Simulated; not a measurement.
# From PBEsol to G0W0: Ge7H2 (hydrogen-terminated (110) film, 7 layers)

Aim: the quasiparticle gap of Ge7H2 (hydrogen-terminated (110) film, 7 layers), starting from PBEsol.

Program: an electronic-structure code. Level of theory: PBEsol, then G0W0 on it, plane waves, PAW. Results are calculated unless marked as measured.

Report form: the programs' logs are mostly left out.

## Step 1: Set-up

The cell holds 18 atoms: 14 Ge and 4 H. Its edges and angles: a = 4.001 Å, b = 5.658 Å, c = 52.200 Å, α = 90.0°, β = 90.0°, γ = 90.0°. It derives from Ge. Vacuum lies along c.

The structure was relaxed with PBEsol (ions only). The runs that relaxed it are not among those shown. The Coulomb interaction is cut off across the vacuum.

## Step 2: The PBEsol band structure

Levels along a band path, at the cheap level, show where the edges lie and whether the meshes to come will hold them.

This step: DFT, PBEsol, plane waves, PAW; PAW set soft_1.

input.yaml reads:

```yaml
crystal:
  lattice:
    - [4.000810168, 0.0, 0.0]
    - [0.0, 5.658, 0.0]
    - [0.0, 0.0, 52.2]
  atoms:
    - { symbol: Ge, position: [0.0, 0.002935227, 0.3854004687] }
    - { symbol: Ge, position: [0.0, 0.7500073154, 0.423252716] }
    - { symbol: Ge, position: [0.5, 0.4999926846, 0.423252716] }
    - { symbol: Ge, position: [0.5, 0.247064773, 0.3854004687] }
    - { symbol: Ge, position: [0.0, -0.0002189843, 0.4615857768] }
    - { symbol: Ge, position: [0.0, 0.7502259622, 0.5] }
    - { symbol: Ge, position: [0.5, 0.4997740378, 0.5] }
    - { symbol: Ge, position: [0.5, 0.2502189843, 0.4615857768] }
    - { symbol: Ge, position: [0.0, -0.0002189843, 0.5384142232] }
    - { symbol: Ge, position: [0.0, 0.7500073154, 0.576747284] }
    - { symbol: Ge, position: [0.5, 0.4999926846, 0.576747284] }
    - { symbol: Ge, position: [0.5, 0.2502189843, 0.5384142232] }
    - { symbol: Ge, position: [0.0, 0.002935227, 0.6145995313] }
    - { symbol: Ge, position: [0.5, 0.247064773, 0.6145995313] }
    - { symbol: H, position: [0.0, 0.8436491525, 0.3611881682] }
    - { symbol: H, position: [0.5, 0.4063508475, 0.3611881682] }
    - { symbol: H, position: [0.0, 0.8436491525, 0.6388118318] }
    - { symbol: H, position: [0.5, 0.4063508475, 0.6388118318] }
  periodic: [true, true, false]
kpoints:
  mp_grid: { grid: [6, 4, 1] }
  band_path:
    path: [[0, 0, 0], [0.5, 0, 0], [0.5, 0.5, 0], [0, 0.5, 0], [0, 0, 0]]
    npoints: 10
hamiltonian:
  xc: pbesol
  pseudopotentials: { kind: paw, paw: { folder: soft_1 }, xc_functional: pbe }
scf:
  occupations: { method: fermi_dirac, width: 0.02 }
  n_extra_bands: 10
output:
  eigenvalues: true
  write_density: true
  write_potential: true
  elf: true
  volumetric_format: npy
```

On the command line:

```sh
$ dft run input.yaml --threads 3 --pin off --max-ram 92160MiB --backend cuda --events-out ev --progress --plain --runs-dir out --devices 1 --max-vram 13GiB
```

It took 15 s on 1 × NVIDIA H100 80GB HBM3 (shared by 6 runs) with 3 threads of AMD EPYC 7R13 (Zen 3), shared host; peak memory 1.6 GiB.

Numbers from this step:

- filled bands: 100
- gap: 0.4828 eV
- valence top at: Γ
- conduction bottom at: Y
- least direct gap: 0.8583 eV
- cell height: 52.2 Å
- thickness between outer atoms: 14.49 Å
- ionisation potential (top face): 4.200 eV
- electron affinity (top face): 3.717 eV

The gap is indirect, with the least direct gap 0.38 eV higher.

Electronic bands along the path, in eV, zero at the top of the highest nominally filled band:

```csv
point,band 97,band 98,band 99,band 100,band 101,band 102,band 103,band 104
Γ,-0.81,-0.44,-0.30,0.00,0.86,0.87,1.16,1.39
halfway,-1.95,-1.93,-1.70,-0.94,1.25,1.30,1.80,2.13
X,-2.65,-2.65,-1.87,-1.87,1.01,1.01,1.11,1.11
halfway,-2.35,-2.35,-1.84,-1.84,1.50,1.50,1.57,1.57
S,-1.92,-1.92,-1.56,-1.56,0.91,0.91,2.19,2.19
halfway,-1.63,-1.59,-1.50,-1.47,1.91,1.93,1.99,2.08
Y,-1.48,-1.42,-1.42,-1.34,0.48,0.67,1.16,1.40
halfway,-1.00,-0.81,-0.80,-0.78,0.88,0.92,1.00,1.37
Γ,-0.81,-0.44,-0.30,0.00,0.86,0.87,1.16,1.39
```

Electrostatic potential energy in the cb plane at fractional x = 0.000, with atoms of Ge and H within 0.2 Å of it. With pseudopotentials it is smooth inside the atoms' cores, unlike the true potential.

Ten even steps from '0' (-27 eV) to '9' (0 eV), each cell a mean:
```
04776773011047767730110478999999999999999999
26410255200265102552003105999999999999999999
76101026655761010266667205999999999999999999
85011016888850110168888768999999999999999999
86100027899861000278999999999999999999999999
98521268999985212689999999999999999999999999
99876789999998767899999999999999999999999999
99998999999999989999999999999999999999999999
99999999999999999999999999999999999999999999
99999999999999999999999999999999999999999999
99999999999999999999999999999999999999999999
89999998877899999988778999999999999999999999
57999987422579999874225799999999999999999999
05899984000058999840000589999999999999999999
04888872011038888720110489999999999999999999
```
Columns run along c (16.0 Å, from fractional 0.47 to 0.78 of the cell; values clipped at the 3rd and 97th percentile), rows up along b (5.7 Å). Atoms in or near the plane, at fractional coordinates: Ge at (0.50, 0.75), Ge at (0.54, 0.00), Ge at (0.58, 0.75), Ge at (0.61, 0.00), H at (0.64, 0.84).

ELF in the cb plane at fractional x = 0.000, with atoms of Ge and H within 0.2 Å of it. It is the smooth field of the valence electrons, not physical close to the nuclei.

Ten even steps from '0' (0.00 × 1e-1) to '9' (9.98 × 1e-1), each cell a mean:
```
00000000000000014799984112576456631225754566
00000000000000037999997434775346753346753467
00000000000000037999998546752124665467521246
00000000000000015899998435541423554355424235
00000000000000001478884113442223431124422234
00000000000000000012220001344344310012443443
00000000000000000000000000134443200001344432
00000000000000000000000000012321000000123210
00000000000000000000000000000100000000001000
00000000000000000000000000000000000000000000
00000000000000000000012222100000012211000000
00000000000000000000124444210000234432100001
00000000000000000000134444420001344443200013
00000000000000000012333223432113432234321134
00000000000000001256653232454335432324543355
```
Columns run along c (16.0 Å, from fractional 0.22 to 0.53 of the cell), rows up along b (5.7 Å). Atoms in or near the plane, at fractional coordinates: Ge at (0.39, 0.00), Ge at (0.42, 0.75), Ge at (0.46, 0.00), Ge at (0.50, 0.75), H at (0.36, 0.84).

## Step 3: The quasiparticle correction

Now the one-shot GW correction: screening in the RPA, then the self-energy of the levels asked for. This step takes PAW set soft_1 files.

This step: G0W0 on PBEsol, plane waves, PAW; PAW set soft_1.

input.yaml, as its differences from that of step 2:

```diff
@@ -26,6 +26,3 @@
 kpoints:
-  mp_grid: { grid: [6, 4, 1] }
-  band_path:
-    path: [[0, 0, 0], [0.5, 0, 0], [0.5, 0.5, 0], [0, 0.5, 0], [0, 0, 0]]
-    npoints: 10
+  mp_grid: { grid: [4, 4, 1] }
 hamiltonian:
@@ -34,9 +31,9 @@
 scf:
-  occupations: { method: fermi_dirac, width: 0.02 }
-  n_extra_bands: 10
-output:
-  eigenvalues: true
-  write_density: true
-  write_potential: true
-  elf: true
-  volumetric_format: npy
+  occupations: { method: fixed }
+  convergence: { dr2_threshold: 1.0e-10 }
+gw:
+  n_empty_bands: 1742
+  ecut_chi: 75.0
+  qp_bands: [v4, c4]
+  qp_kpoints: band_edges
+  screening: { model: contour_deformation }
```

The job ended after 4 min (1 × NVIDIA H100 80GB HBM3 (shared by 6 runs) with 3 threads; peak memory 12 GiB).

Numbers from this step:

| Property | Result |
| --- | --- |
| bands summed | 1842 |
| plane waves in the screening matrix | 1695 |
| q-points in the mesh | 16 |
| G0W0 gap on the mesh | 1.122 eV |
| k of the valence top | 0, 0, 0 |
| k of the conduction bottom | 0, -0.5, 0 |
| starting gap on the mesh | 0.4747 eV |
| Z at the valence top | 0.7368 |
| Z at the conduction bottom | 0.7425 |
| least direct G0W0 gap on the computed points | 1.386 eV |

The gap on the mesh goes from 0.47 eV to 1.12 eV, a correction of +0.65 eV. Between the two edge states, bare exchange in place of the xc potential would open the gap by 4.86 eV, and correlation takes back 4.22 eV.

Limits: finite bands, cutoff and mesh; coarse mesh for a sheet; no spin-orbit coupling. v1 is the top filled band, c1 the lowest empty one. Levels before and after the correction, in eV, zero at the valence-band top of each column:

```csv
,conduction bottom,valence top
Kohn-Sham,0.47,0.00
G0W0,1.12,0.00
```

```csv
,level,occupation,energy (eV)
Kohn-Sham,Γ v3,2,-0.446
Kohn-Sham,Γ v2,2,-0.303
Kohn-Sham,Γ v1,2,0.000
Kohn-Sham,Γ c1,0,0.852
Kohn-Sham,Γ c2,0,0.859
Kohn-Sham,Γ c3,0,1.154
Kohn-Sham,(0 -0.5 0) v3,2,-1.424
Kohn-Sham,(0 -0.5 0) v2,2,-1.421
Kohn-Sham,(0 -0.5 0) v1,2,-1.344
Kohn-Sham,(0 -0.5 0) c1,0,0.475
Kohn-Sham,(0 -0.5 0) c2,0,0.658
Kohn-Sham,(0 -0.5 0) c3,0,1.150
G0W0,Γ v3,2,-0.390
G0W0,Γ v2,2,-0.328
G0W0,Γ v1,2,0.000
G0W0,Γ c1,0,1.580
G0W0,Γ c2,0,1.386
G0W0,Γ c3,0,1.666
G0W0,(0 -0.5 0) v3,2,-1.439
G0W0,(0 -0.5 0) v2,2,-1.469
G0W0,(0 -0.5 0) v1,2,-1.417
G0W0,(0 -0.5 0) c1,0,1.122
G0W0,(0 -0.5 0) c2,0,1.257
G0W0,(0 -0.5 0) c3,0,1.820
```

How the two edges are built up, in eV (the quasiparticle level is the starting level plus Σx plus Σc less Vxc):

```csv
run,edge,start,Σx,Σc,Vxc,Z,QP
G0W0,valence top,-4.18,-15.58,0.85,-14.45,0.74,-4.45
G0W0,conduction bottom,-3.70,-9.94,-3.37,-13.68,0.74,-3.33
```

## Step 4: Spin-orbit coupling

Spin-orbit coupling can split or shift the edges; a non-collinear run measures by how much.

This step: DFT, PBEsol with spin-orbit coupling, plane waves, PAW; PAW set soft_1.

input.yaml, as its differences from that of step 3:

```diff
@@ -26,14 +26,16 @@
 kpoints:
-  mp_grid: { grid: [4, 4, 1] }
+  mp_grid: { grid: [6, 4, 1] }
+  band_path:
+    path: [[0.0, 0.0, 0.0], [0.5, 0.0, 0.0], [0.5, 0.5, 0.0], [0.0, 0.5, 0.0]]
+    npoints: 1
 hamiltonian:
   xc: pbesol
-  pseudopotentials: { kind: paw, paw: { folder: soft_1 }, xc_functional: pbe }
+  pseudopotentials: { kind: paw_fr, paw: { folder: soft_1 }, xc_functional: pbe }
 scf:
-  occupations: { method: fixed }
-  convergence: { dr2_threshold: 1.0e-10 }
-gw:
-  n_empty_bands: 1742
-  ecut_chi: 75.0
-  qp_bands: [v4, c4]
-  qp_kpoints: band_edges
-  screening: { model: contour_deformation }
+  occupations: { method: fermi_dirac, width: 0.02 }
+  n_extra_bands: 20
+magnetization:
+  noncollinear: true
+  spin_orbit: true
+output:
+  eigenvalues: true
```

Run time: 22 s. Hardware: 1 × NVIDIA H100 80GB HBM3 (shared by 6 runs) with 3 threads; peak memory 1.8 GiB; 32 s of CPU time.

This step gave:

```
gap                             : 0.4635 eV
valence top at                  : Γ
conduction bottom at            : Y
least direct gap                : 0.8401 eV
cell height                     : 52.2 Å
thickness between outer atoms   : 14.49 Å
ionisation potential (top face) : 4.178 eV
electron affinity (top face)    : 3.715 eV
```

The gap stands −0.02 eV against PBEsol.

With spin-orbit coupling the PBEsol gap goes from 0.483 eV to 0.464 eV, a change of −0.019 eV, read at the same corners and edge points and on the mesh. Added to the G0W0 gap, 1.122 eV, it gives 1.103 eV.

## Step 5: What came out

| Property | Result |
| --- | --- |
| PBEsol gap | 0.48 eV, indirect |
| G0W0 gap on the mesh | 1.12 eV, from k = Γ to k = (0.000, -0.500, 0.000) |
| with the spin-orbit change | 1.10 eV |
| GW settings | 4×4×1 mesh, 1742 empty bands, screening to 75 eV, PAW set soft_1 files |
| known limits | not at the basis limit; coarse mesh for a sheet |

What this shows: The correction moves the gap on the mesh from 0.47 eV to 1.12 eV (+0.65 eV): the valence edge shifts by −0.27 eV and the conduction edge by +0.38 eV on the run's own scale; in a sheet such absolute shifts are far from their band limit. Z is 0.74 and 0.74 at the edges, as usual for well-defined quasiparticles. The GW step took 4 min, about 16 times the 15 s of the PBEsol step. The run is at finite bands, cutoff and mesh; with a second rung (804 bands and 41 eV gave 1.02 eV, 1842 bands and 75 eV 1.12 eV), a line in one over the bands estimates the limit at 1.20 eV on this mesh. In a film the band edges may be surface states, so its gap need not approach the bulk's. At these cutoffs the gaps of films stand short of the band limit, often by tenths of an eV, while the trend with thickness is less touched. The mesh in the plane is coarse for a sheet; gap and any exciton binding can still move on denser ones.

[Paths, hosts, dates, memory and timing lines, banners, echoed tables and standing remarks are left out of the program output.]

[Logs are printed without paths, hosts, clocks, repeated set-up lines and the standing remarks that a program may print on its own settings, such as how far it seeks lower states.]

[Runs of the session that timed out or met a known fault of the program may be left out.]

[Cells called generated may have been cut or substituted from an entry of the Crystallography Open Database or the Materials Project.]

[Hosts, paths, dates, database ids (printed as entryN), source tags and the programs' standing remarks are cut or masked in the printed files.]
